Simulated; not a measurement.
## CaTlH3: complex band structure

Aim: relax a made-up compound, CaTlH3, and see how good a tunnel barrier it would be. It is built by putting Tl for Rb in the RbCaH3 structure of space group Pm-3m, with the volume rescaled by atomic radii. The parent structure comes from the Materials Project.

Calculated with an electronic-structure code; r2SCAN DFT, plane waves, PAW files, in the first sound run; inputs show where later runs differ.

The structure was built from a prototype and need not be the compound's stable phase.

## Step 1: The starting structure

It takes space group Pm-3m (No. 221, cubic). Conventional cell: a = 4.034 Å, b = 4.034 Å, c = 4.034 Å, α = 90.00°, β = 90.00°, γ = 90.00°. Nearest to Tl lie 12 H at 2.85 Å. Nearest to Ca lie 6 H at 2.02 Å. Nearest to H lie 2 Ca at 2.02 Å. It derives from RbCaH3. Tl for Rb in the RbCaH3 structure of space group Pm-3m. Farther neighbours are not listed.

## Step 2: Cell and atoms at rest

The substituted atoms don't fit the parent's cell, so cell and atoms relax together. A small smearing keeps the run stable in case the gap closes on the way.

input.yaml reads:

```yaml
crystal:
  lattice:
    - [4.0337138717, 0.0, 0.0]
    - [0.0, 4.0337138717, 0.0]
    - [0.0, 0.0, 4.0337138717]
  atoms:
    - { symbol: Tl, position: [0.0, 0.0, 0.0] }
    - { symbol: Ca, position: [0.5, 0.5, 0.5] }
    - { symbol: H, position: [0.5, 0.0, 0.5] }
    - { symbol: H, position: [0.5, 0.5, 0.0] }
    - { symbol: H, position: [0.0, 0.5, 0.5] }
kpoints:
  mp_grid: { grid: [6, 6, 6] }
scf:
  occupations: { method: gaussian, width: 0.03 }
hamiltonian:
  xc: r2scan
output:
  forces: true
  stress: true
relax:
  f_tol: 0.02
  max_steps: 60
  cell: {}
```

The run is started by

```sh
$ dft run input.yaml --threads 2 --pin off --max-ram 4096MiB --backend cpu --events-out ev --progress --plain --runs-dir out
```

Numbers of over 12 decimals in the logs are rounded to 6 here.

The program printed:

```text
Engine: dft, aarch64-unknown-linux-gnu
Pseudopotentials: kind: paw
Pseudopotential: Tl, paw, valence charge 13, recommended cutoff 500 eV (meta_gga), Tl.paw
Pseudopotential: Ca, paw, valence charge 10, recommended cutoff 500 eV (meta_gga), Ca.paw
Pseudopotential: H, paw, valence charge 1, recommended cutoff 500 eV (meta_gga), H.paw
Functional definition: r2SCAN
  parameter k0 = 0.174
  parameter k1 = 0.065
  parameter a1 = 4.9479
  exchange = r2scan_x(k0 = k0, k1 = k1, a1 = a1)
  correlation = r2scan_c
Crystal: 5 atoms, lattice volume = 65.632 Å³
Basis set: ecut = 500 eV, 1743 PW (Γ), exchange–correlation on 120×120×120 points (64 copies of the dense FFT grid, shifted against one another)
Bands: 18, of which v1, the nominal top of the filled ones, is band 13 counted from 1 (12 counted from 0)
Symmetry: 48 space group operations
Space group: Pm-3m (ITA 221), of the structure as read, at distance tolerance 4.0e-5 Å
k-points: 20 of 216
Non-local potential: Tl, projectors of the file, l = 0: 2, l = 1: 2, l = 2: 2, l = 3: 1
Non-local potential: Ca, projectors of the file, l = 0: 3, l = 1: 2, l = 2: 2
Non-local potential: H, projectors of the file, l = 0: 2, l = 1: 1
PAW form: soft (Blöchl's): semilocal exchange-correlation on the pseudo side does not see the compensation charge
PAW frozen core: Tl, regenerated for the run's functional (the file was generated under x = pbe(κ = 0.804, μ = 0.219515), c = pbe(β = 0.066725))
PAW frozen core: Ca, regenerated for the run's functional (the file was generated under x = pbe(κ = 0.804, μ = 0.219515), c = pbe(β = 0.066725))
PAW one-centre angular grid: Tl, 590 points (default); XC on 160 Gauss nodes
PAW one-centre angular grid: Ca, 302 points (default); XC on 160 Gauss nodes
PAW one-centre angular grid: H, 302 points (default); XC on 160 Gauss nodes
Initial density: superposition of atomic densities (neutral atoms: chi_scale 0, normalization atom), corrected by the library's trained network
Initial wavefunctions: pseudopotential atomic-orbital guess
Functional: x = r2scan, c = r2scan; τ floored in thin density (d = 2e-4 eV/Å³)
SCF iter   1: F=—  HF=-13328.286740 eV  |F-HF|=—  |Δ(HF+E_count)|=         —  Δρ=6.43e-3  dr2=2.14e-2  dr2_τ=1.88e-2  ethr=1.77e-3  ⟨swp⟩=7.1  Hψ=2073  notcnv=0
preconditioner: auto → Resta (q_TF=auto, 2.338 Å⁻¹)  ε∞=3.0  [insulator: Δε(μ)=0.372 eV  Ē_g=15.815 eV  σ=0.030 eV  W_gap=0.67  n_scr=18 (ndim 8)  ℏωp=22.5 eV  f_vac=0.000  D(μ)=0.48/eV (n_scr^D=0)  ε∞_Penn≈3.0]
SCF iter   2: F=—  HF=-13328.332134 eV  |F-HF|=—  |Δ(HF+E_count)|=   4.54e-2  Δρ=3.09e-3  dr2=6.24e-3  dr2_τ=4.50e-4  ethr=8.22e-5  ⟨swp⟩=2.0  Hψ=863  notcnv=0  defer=19
SCF iter   3: F=—  HF=-13328.332400 eV  |F-HF|=—  |Δ(HF+E_count)|=   2.66e-4  Δρ=7.04e-4  dr2=2.56e-4  dr2_τ=3.90e-5  ethr=2.40e-5  ⟨swp⟩=3.0  Hψ=595  notcnv=0  defer=19
SCF iter   4: F=—  HF=-13328.332663 eV  |F-HF|=—  |Δ(HF+E_count)|=   2.63e-4  Δρ=2.44e-4  dr2=2.62e-5  dr2_τ=1.58e-6  ethr=9.84e-7  ⟨swp⟩=2.6  Hψ=512  notcnv=0  defer=19
SCF iter   5: F=—  HF=-13328.332690 eV  |F-HF|=—  |Δ(HF+E_count)|=   2.70e-5  Δρ=2.04e-5  dr2=1.70e-7  dr2_τ=4.45e-8  ethr=1.01e-7  ⟨swp⟩=2.4  Hψ=541  notcnv=0  defer=19
SCF iter   6: F=-13328.332691 eV  HF=-13328.332691 eV  |F-HF|=7.97e-9  |Δ(HF+E_count)|=   1.82e-7  Δρ=5.79e-6  dr2=1.69e-8  dr2_τ=3.57e-9  ethr=3.85e-10  ⟨swp⟩=4.2  Hψ=1210  notcnv=0
SCF 1 converged in 6 iterations: F = -13328.332691 eV  dr2 = 1.69e-8
  greatest PAW one-centre occupation: 0.995 electrons in one spin orbital (limit 2), on the Ca atom at site 1 (counted from 0), in its partial waves of l = 0
relax step   1: F+E_penalty+E_count = -13328.33269058 eV  Δ(F+E_penalty+E_count) = +0.000e0 eV  max|allowed force component| = 3.163e-29 eV/Å  Δτ_max = 0.0000 Å  P = +10.627 GPa  Ω = 65.632 Å³  (6 SCF iters, dr2 threshold 1.00e-7 eV, accepted)
Crystal: 5 atoms, lattice volume = 75.706 Å³
Basis set: ecut = 500 eV, 1935 PW (Γ), exchange–correlation on 120×120×120 points (64 copies of the dense FFT grid, shifted against one another)
Initial density: handed on by an earlier stage of this run
Initial wavefunctions: those handed on with the density
iter 1 solved again at ethr=5.03e-4 eV; its pass at ethr=3.10e-3 eV (dr2=1.31e-1 eV) is discarded
SCF iter   1: F=—  HF=-13328.243834 eV  |F-HF|=—  |Δ(HF+E_count)|=         —  Δρ=1.05e-2  dr2=1.31e-1  dr2_τ=3.19e-1  ethr=5.03e-4  ⟨swp⟩=1.0  Hψ=2360  notcnv=0
preconditioner: auto → Resta (q_TF=auto, 2.283 Å⁻¹)  ε∞=2.8  [insulator: Δε(μ)=0.307 eV  Ē_g=15.646 eV  σ=0.030 eV  W_gap=1.00  n_scr=18 (ndim 8)  ℏωp=20.9 eV  f_vac=0.000  D(μ)=0.00/eV (n_scr^D=0)  ε∞_Penn≈2.8]
SCF iter   2: F=—  HF=-13328.771756 eV  |F-HF|=—  |Δ(HF+E_count)|=   5.28e-1  Δρ=5.08e-3  dr2=3.78e-2  dr2_τ=1.41e-3  ethr=5.03e-4  ⟨swp⟩=2.1  Hψ=718  notcnv=0
SCF iter   3: F=—  HF=-13328.758608 eV  |F-HF|=—  |Δ(HF+E_count)|=   1.31e-2  Δρ=1.28e-3  dr2=1.00e-3  dr2_τ=6.94e-4  ethr=1.45e-4  ⟨swp⟩=2.4  Hψ=542  notcnv=0  defer=2
SCF iter   4: F=—  HF=-13328.758752 eV  |F-HF|=—  |Δ(HF+E_count)|=   1.44e-4  Δρ=5.72e-4  dr2=1.53e-4  dr2_τ=1.77e-5  ethr=3.86e-6  ⟨swp⟩=3.0  Hψ=755  notcnv=0  defer=3
SCF iter   5: F=—  HF=-13328.758800 eV  |F-HF|=—  |Δ(HF+E_count)|=   4.76e-5  Δρ=6.55e-5  dr2=4.93e-6  dr2_τ=3.05e-7  ethr=5.87e-7  ⟨swp⟩=3.0  Hψ=500  notcnv=0  defer=3
SCF iter   6: F=-13328.758799 eV  HF=-13328.758799 eV  |F-HF|=3.92e-8  |Δ(HF+E_count)|=   5.61e-7  Δρ=1.44e-5  dr2=1.51e-7  dr2_τ=2.92e-8  ethr=1.92e-9  ⟨swp⟩=4.8  Hψ=1238  notcnv=0
SCF 2 converged in 6 iterations: F = -13328.758799 eV  dr2 = 1.51e-7
relax step   2: F+E_penalty+E_count = -13328.75879932 eV  Δ(F+E_penalty+E_count) = -4.261e-1 eV  max|allowed force component| = 1.366e-29 eV/Å  Δτ_max = 0.0000 Å  P = +3.569 GPa  Ω = 75.706 Å³  energy of the carried Pulay correction = -1.822e-3 eV  (6 SCF iters, dr2 threshold 5.00e-7 eV, accepted)
Crystal: 5 atoms, lattice volume = 82.059 Å³
Basis set: ecut = 500 eV, 2103 PW (Γ), exchange–correlation on 120×120×120 points (64 copies of the dense FFT grid, shifted against one another)
iter 1 solved again at ethr=1.54e-4 eV; its pass at ethr=3.10e-3 eV (dr2=4.00e-2 eV) is discarded
SCF iter   1: F=—  HF=-13328.647806 eV  |F-HF|=—  |Δ(HF+E_count)|=         —  Δρ=5.69e-3  dr2=3.99e-2  dr2_τ=9.61e-2  ethr=1.54e-4  ⟨swp⟩=1.0  Hψ=2357  notcnv=0
preconditioner: auto → Resta (q_TF=auto, 2.253 Å⁻¹)  ε∞=3.0  [insulator: Δε(μ)=0.749 eV  Ē_g=12.149 eV  σ=0.030 eV  W_gap=1.00  n_scr=18 (ndim 8)  ℏωp=17.4 eV  f_vac=0.000  D(μ)=0.00/eV (n_scr^D=0)  ε∞_Penn≈3.0]
SCF iter   2: F=—  HF=-13328.842064 eV  |F-HF|=—  |Δ(HF+E_count)|=   1.94e-1  Δρ=2.72e-3  dr2=1.23e-2  dr2_τ=3.39e-4  ethr=1.54e-4  ⟨swp⟩=2.0  Hψ=721  notcnv=0
SCF iter   3: F=—  HF=-13328.837950 eV  |F-HF|=—  |Δ(HF+E_count)|=   4.11e-3  Δρ=7.81e-4  dr2=3.89e-4  dr2_τ=2.20e-4  ethr=4.74e-5  ⟨swp⟩=2.1  Hψ=523  notcnv=0
SCF iter   4: F=—  HF=-13328.838002 eV  |F-HF|=—  |Δ(HF+E_count)|=   5.12e-5  Δρ=3.35e-4  dr2=6.13e-5  dr2_τ=6.41e-6  ethr=1.50e-6  ⟨swp⟩=2.6  Hψ=635  notcnv=0
SCF iter   5: F=—  HF=-13328.838020 eV  |F-HF|=—  |Δ(HF+E_count)|=   1.84e-5  Δρ=3.83e-5  dr2=2.05e-6  dr2_τ=1.34e-7  ethr=2.36e-7  ⟨swp⟩=2.9  Hψ=502  notcnv=0
SCF iter   6: F=-13328.838020 eV  HF=-13328.838020 eV  |F-HF|=2.07e-8  |Δ(HF+E_count)|=   7.64e-8  Δρ=9.89e-6  dr2=8.00e-8  dr2_τ=1.07e-8  ethr=1.92e-9  ⟨swp⟩=4.8  Hψ=1182  notcnv=0
SCF 3 converged in 6 iterations: F = -13328.838020 eV  dr2 = 8.00e-8
relax step   3: F+E_penalty+E_count = -13328.83801991 eV  Δ(F+E_penalty+E_count) = -7.922e-2 eV  max|allowed force component| = 3.244e-30 eV/Å  Δτ_max = 0.0000 Å  P = +0.652 GPa  Ω = 82.059 Å³  energy of the carried Pulay correction = -2.845e-3 eV  (6 SCF iters, dr2 threshold 5.00e-7 eV, accepted)
[...]
relax step   4: F+E_penalty+E_count = -13328.84131038 eV  Δ(F+E_penalty+E_count) = -3.290e-3 eV  max|allowed force component| = 2.521e-30 eV/Å  Δτ_max = 0.0000 Å  P = +0.078 GPa  Ω = 83.627 Å³  energy of the carried Pulay correction = -3.084e-3 eV  (5 SCF iters, dr2 threshold 5.00e-7 eV, accepted)
[...]
relax step   5: F+E_penalty+E_count = -13328.84133205 eV  Δ(F+E_penalty+E_count) = -2.167e-5 eV  max|allowed force component| = 6.797e-30 eV/Å  Δτ_max = 0.0000 Å  P = +0.002 GPa  Ω = 83.844 Å³  energy of the carried Pulay correction = -3.117e-3 eV  (5 SCF iters, dr2 threshold 1.52e-8 eV, accepted)
[...]
relax step   6: F+E_penalty+E_count = -13328.84780113 eV  Δ(F+E_penalty+E_count) = -6.469e-3 eV  max|allowed force component| = 1.578e-30 eV/Å  Δτ_max = 0.0000 Å  P = +0.059 GPa  Ω = 83.844 Å³  stress off target by 5.92e-2 GPa  SCF on the basis re-selected at this cell (its energy is not comparable with the rows above)  (5 SCF iters)
[...]
relax step   7: F+E_penalty+E_count = -13328.84780767 eV  Δ(F+E_penalty+E_count) = -6.538e-6 eV  max|allowed force component| = 1.271e-29 eV/Å  Δτ_max = 0.0000 Å  P = +0.001 GPa  Ω = 84.015 Å³  energy of the carried Pulay correction = -2.536e-5 eV  (5 SCF iters, dr2 threshold 8.76e-9 eV, accepted)
iter 1 solved again at ethr=2.66e-8 eV; its pass at ethr=3.10e-3 eV (dr2=6.93e-6 eV) is discarded
SCF iter   1: F=—  HF=-13328.847839 eV  |F-HF|=—  |Δ(HF+E_count)|=         —  Δρ=3.30e-6  dr2=1.73e-9  dr2_τ=3.00e-9  ethr=2.66e-8  ⟨swp⟩=3.7  Hψ=3217  notcnv=0
preconditioner: auto → Resta (q_TF=auto, 2.244 Å⁻¹)  ε∞=3.1  [insulator: Δε(μ)=0.936 eV  Ē_g=11.974 eV  σ=0.030 eV  W_gap=1.00  n_scr=18 (ndim 8)  ℏωp=17.2 eV  f_vac=0.000  D(μ)=0.00/eV (n_scr^D=0)  ε∞_Penn≈3.1]
SCF iter   2: F=—  HF=-13328.847838 eV  |F-HF|=—  |Δ(HF+E_count)|=   1.19e-6  Δρ=1.60e-6  dr2=4.74e-10  dr2_τ=2.80e-10  ethr=6.65e-12  ⟨swp⟩=3.0  Hψ=677  notcnv=0
SCF iter   3: F=-13328.847838 eV  HF=-13328.847838 eV  |F-HF|=2.55e-11  |Δ(HF+E_count)|=   1.38e-9  Δρ=2.03e-7  dr2=2.27e-11  dr2_τ=4.21e-12  ethr=1.00e-12  ⟨swp⟩=3.1  Hψ=1520  notcnv=0
SCF 8 converged in 3 iterations: F = -13328.847838 eV  dr2 = 2.27e-11
relax step   8: F+E_penalty+E_count = -13328.84783770 eV  Δ(F+E_penalty+E_count) = -3.003e-5 eV  max|allowed force component| = 4.275e-30 eV/Å  Δτ_max = 0.0000 Å  P = +0.001 GPa  Ω = 84.015 Å³  stress off target by 7.90e-4 GPa  SCF on the basis re-selected at this cell (its energy is not comparable with the rows above)  (3 SCF iters)
basis re-selected at this cell: Δ(F+E_penalty+E_count) = -3.003e-5 eV, ΔP = +0.000 GPa vs the last step (what re-selecting the basis moved, of the pressure what is left beyond the Pulay correction that the steps carried, after the strain that the cell walked since its last selection, with what the two solves' SCF thresholds leave and, on support functions, any second-order correction that the steps lacked; it is no m [...]
SCF converged after 3 iterations
Free energy (F): -13328.847838 eV
Harris-Foulkes:  -13328.847838 eV  (|F-HF|=2.55e-11)
Internal energy: -13328.847838 eV  (E = F + TS)
E sigma→0 (E₀):  -13328.847838 eV
Fermi energy:    4.697699 eV
--- Per-component energies (eV) ---
  E_band       = -229.269932
  E_kinetic    = 650.658446
  E_local      = -1890.127216  (includes V_loc(G=0)·N_el)
  E_nonlocal   = 385.274346
  E_hartree    = 663.670979
  E_xc         = -382.882024
  E_vxc        = -388.235125  (∫ρ·V_xc dr)
  E_paw        = -11054.950392  (= ΣΔE_a)
  E_vpaw       = -339.413267  (= ΣTr[D̂ρ^β])
  E_aug_tail   = -0.001244  (compensation charges beyond the density's cutoff)
  E_vtau       = 25.232144  (kinetic-family band-sum trace: ∫τ·v_τ [+ j·A + Jᵃ·Aᵃ] dr)
  E_ewald      = -1701.309828
  E_core_change = 0.819096  (= ΣΔE_core)
  E_smearing   = -0.000000  (= −TS)
  E_closure    = -0.000000  (closes the sum)
  Σ components = -13328.847838   (vs F -13328.847838, Δ=0.00e0)
--- Forces (eV/Å), atoms counted from 1 ---
  atom   1  Tl     0.00000000    -0.00000000    -0.00000000
  atom   2  Ca    -0.00000000     0.00000000     0.00000000
  atom   3  H      0.00000000    -0.00000000    -0.00000000
  atom   4  H     -0.00000000    -0.00000000    -0.00000000
  atom   5  H     -0.00000000     0.00000000     0.00000000
  max |Σ_I F_I| component: 4.92e-30 eV/Å
--- Stress (GPa, compression-positive) ---
        0.000790       0.000000      -0.000000
        0.000000       0.000790      -0.000000
       -0.000000      -0.000000       0.000790
  P = ⅓ Tr σ = 0.0008 GPa (0.008 kbar)
--- Relaxed structure (6 steps of the walk, 6 accepted, 2 SCFs on fresh bases) ---
  F+E_penalty+E_count = -13328.84783770 eV   max|allowed force component| = 4.275e-30 eV/Å   (the final SCF, on the basis selected at the relaxed cell)
  cell:  # Å, volume = 84.0148 Å³
    - [4.379776, 0, 0]
    - [0, 4.379776, 0]
    - [0, 0, 4.379776]
  atoms:
    - { symbol: Tl, position: [0, 0, 0] }
    - { symbol: Ca, position: [0.5, 0.5, 0.5] }
    - { symbol: H, position: [0.5, 0, 0.5] }
    - { symbol: H, position: [0.5, 0.5, 0] }
    - { symbol: H, position: [0, 0.5, 0.5] }
```

Run time: 12 s. Hardware: 2 threads of Arm Neoverse V2, shared host; peak memory 0.48 GiB; 23 s of CPU time.

Step by step:

| step | energy less that of the first step (eV) | largest force component (eV/Å) | pressure (GPa) | volume (Å³) |
| --- | --- | --- | --- | --- |
| 1 | 0.0000 | 0.0000 | 10.63 | 65.63 |
| 2 | -0.4261 | 0.0000 | 3.57 | 75.71 |
| 3 | -0.5053 | 0.0000 | 0.65 | 82.06 |
| 4 | -0.5086 | 0.0000 | 0.08 | 83.63 |
| 5 | -0.5086 | 0.0000 | 0.00 | 83.84 |
| 6* | -0.5151 | 0.0000 | 0.06 | 83.84 |
| 7 | -0.5151 | 0.0000 | 0.00 | 84.01 |
| 8* | -0.5151 | 0.0000 | 0.00 | 84.01 |

Relaxation steps marked * repeat the geometry before them on a plane-wave basis chosen anew for their cell, so energy and pressure can jump there.

Forces are held to the 48 operations that the run works with; a distortion that breaks them can't arise in this run.

| conventional cell, symmetrised | before | after | change |
| --- | --- | --- | --- |
| a (Å) | 4.034 | 4.380 | +8.6 % |
| b (Å) | 4.034 | 4.380 | +8.6 % |
| c (Å) | 4.034 | 4.380 | +8.6 % |
| volume (Å³/atom) | 13.13 | 16.80 | +28.0 % |

Final coordinates:

```cif
data_structure
_symmetry_space_group_name_H-M 'P 1'
_symmetry_Int_Tables_number 1
_cell_length_a 4.3798
_cell_length_b 4.3798
_cell_length_c 4.3798
_cell_angle_alpha 90.000
_cell_angle_beta 90.000
_cell_angle_gamma 90.000
_cell_volume 84.01
loop_
_atom_site_label
_atom_site_type_symbol
_atom_site_fract_x
_atom_site_fract_y
_atom_site_fract_z
_atom_site_occupancy
Tl1 Tl 0.00000 0.00000 0.00000 1
Ca2 Ca 0.50000 0.50000 0.50000 1
H3 H 0.50000 0.00000 0.50000 1
H4 H 0.50000 0.50000 0.00000 1
H5 H 0.00000 0.50000 0.50000 1
```

Numbers from this step:

```
free energy  : -13328.8478 eV
Fermi energy : 4.698 eV
pressure     : 7.90e-4 GPa
```

The largest force component on a free atom ends at 4.3e-30 eV/Å.

## Step 3: Band edges

The energy window and the wavevectors of the next steps follow from the band edges, so these are searched first, off the mesh as well.

input.yaml reads:

```yaml
crystal:
  lattice:
    - [4.379775935, 0.0, 0.0]
    - [0.0, 4.379775935, 0.0]
    - [0.0, 0.0, 4.379775935]
  atoms:
    - { symbol: Tl, position: [0.0, 0.0, 0.0] }
    - { symbol: Ca, position: [0.5, 0.5, 0.5] }
    - { symbol: H, position: [0.5, 0.0, 0.5] }
    - { symbol: H, position: [0.5, 0.5, 0.0] }
    - { symbol: H, position: [0.0, 0.5, 0.5] }
kpoints:
  mp_grid: { grid: [6, 6, 6] }
  band_path: { path: [VBM, CBM], npoints: 30 }
scf:
  occupations: { method: fixed }
hamiltonian:
  xc: r2scan
output:
  eigenvalues: true
  write_potential: true
  write_density: true
  volumetric_format: npy
```

The program printed:

```text
[...]
Crystal: 5 atoms, lattice volume = 84.015 Å³
Basis set: ecut = 500 eV, 2103 PW (Γ), exchange–correlation on 128×128×128 points (64 copies of the dense FFT grid, shifted against one another)
Bands: 18, of which v1, the nominal top of the filled ones, is band 13 counted from 1 (12 counted from 0)
Symmetry: 48 space group operations
[...]
k-points: 20 of 216
[...]
SCF iter   1: F=—  HF=-13328.834709 eV  |F-HF|=—  |Δ(HF+E_count)|=         —  Δρ=6.67e-3  dr2=3.25e-2  dr2_τ=9.60e-3  ethr=1.77e-3  ⟨swp⟩=4.3  Hψ=1572  notcnv=0  defer=53
[...]
SCF iter   6: F=-13328.847838 eV  HF=-13328.847838 eV  |F-HF|=5.30e-9  |Δ(HF+E_count)|=   1.58e-7  Δρ=2.42e-6  dr2=5.50e-9  dr2_τ=1.86e-10  ethr=3.73e-10  ⟨swp⟩=6.7  Hψ=2159  notcnv=0
SCF 1 converged in 6 iterations: F = -13328.847838 eV  dr2 = 5.50e-9
[...]
NSCF: frozen V_eff on 20 k-points
[...]
SCF converged after 6 iterations
Free energy (F): -13328.847838 eV
[...]
Internal energy: -13328.847838 eV  (E = F + TS)
E sigma→0 (E₀):  -13328.847838 eV
Fermi energy:    4.229812 eV
[...]
--- Band table (eV; the first three rows and the last of 20) ---
  k-point 0: bands = [... 9 lower, -2.6213, 2.7113, 2.7113, 3.8093, 7.8034, 7.8034, 7.8034, 10.5243, ... 1 higher]
  k-point 1: bands = [... 9 lower, -2.4116, 2.4033, 2.7295, 3.5833, 7.8039, 7.8039, 8.3886, 10.5330, ... 1 higher]
  k-point 2: bands = [... 9 lower, -1.8396, 1.2246, 2.7669, 3.9311, 7.7831, 7.7831, 9.2089, 10.5505, ... 1 higher]
  k-point 19: bands = [... 9 lower, 0.1114, 3.1439, 3.1439, 3.1439, 5.1656, 5.1656, 5.1656, 10.2669, ... 1 higher]
```

Run time: 5 s. Hardware: 2 threads; peak memory 0.42 GiB.

In the SCF lines HF is the Harris–Foulkes energy and dr2 the Hartree energy of the density residual, in eV; the loop may stop once dr2 is under the threshold and the program's other checks hold. Hψ counts applications of the Hamiltonian.

This step gave:

* Fermi energy: 4.230 eV
* gap on the k-mesh: 0.9358 eV
* gap on path: 0.9358 eV, by band count; negative where bands overlap
* direct gap on path: 2.022 eV
* edge places on path: 0, 1.014 1/A along the path

The electronic bands at the labelled points (eV, zero at the Fermi level (highest filled level under fixed occupations); v1 is the highest filled band, c1 the lowest empty one):

| point | v4 | v3 | v2 | v1 | c1 | c2 | c3 | c4 |
| --- | --- | --- | --- | --- | --- | --- | --- | --- |
| VBM | -5.58 | -3.79 | -1.44 | 0.00 | 3.53 | 3.53 | 5.27 | 6.33 |
| halfway | -4.93 | -2.77 | -1.28 | -1.16 | 1.93 | 2.98 | 4.25 | 6.09 |
| CBM | -4.12 | -1.09 | -1.09 | -1.09 | 0.94 | 0.94 | 0.94 | 6.04 |

The electronic bands as a text plot (rows in eV, shown from -5.6 to 6.0 only; labels by their first letter):

```
    5.8 |            +++++++++  ++++                            +
    5.3 |++++++++            +++
    4.8 |        ++++++  ++++   ++
    4.3 |          ++++++++       ++++
    3.9 |     +++++        +++        ++++
    3.4 |++++++++++           ++++++      ++
    2.9 |          ++++++++         ++++    +++
    2.4 |                  +++++++      +++++  ++++
    1.9 |                         ++++++++   ++++++++++
    1.4 |                                 ++++++++++++++++
    1.0 |                                          ++++++++++++++
    0.5 |
    0.0 |********
   -0.5 |        **********
   -1.0 |                  ***********      *********************
   -1.5 |***************************************************
   -1.9 |                                    ******
   -2.4 |                             *******
   -2.9 |                     ********
   -3.4 |          ***********
   -3.9 |**********                                           ***
   -4.4 |                                    *****************
   -4.9 |                       *************
   -5.3 |***********************
         V                                                      C
```

The searched edges give 0.936 eV, as on the mesh.

(Part 1 of 3 ends here.)

[Logs are printed without paths, hosts, clocks, repeated set-up lines and the standing remarks that a program may print on its own settings, such as how far it seeks lower states.]

[Hosts, paths, dates, database ids (printed as entryN), source tags and the programs' standing remarks are cut or masked in the printed files.]
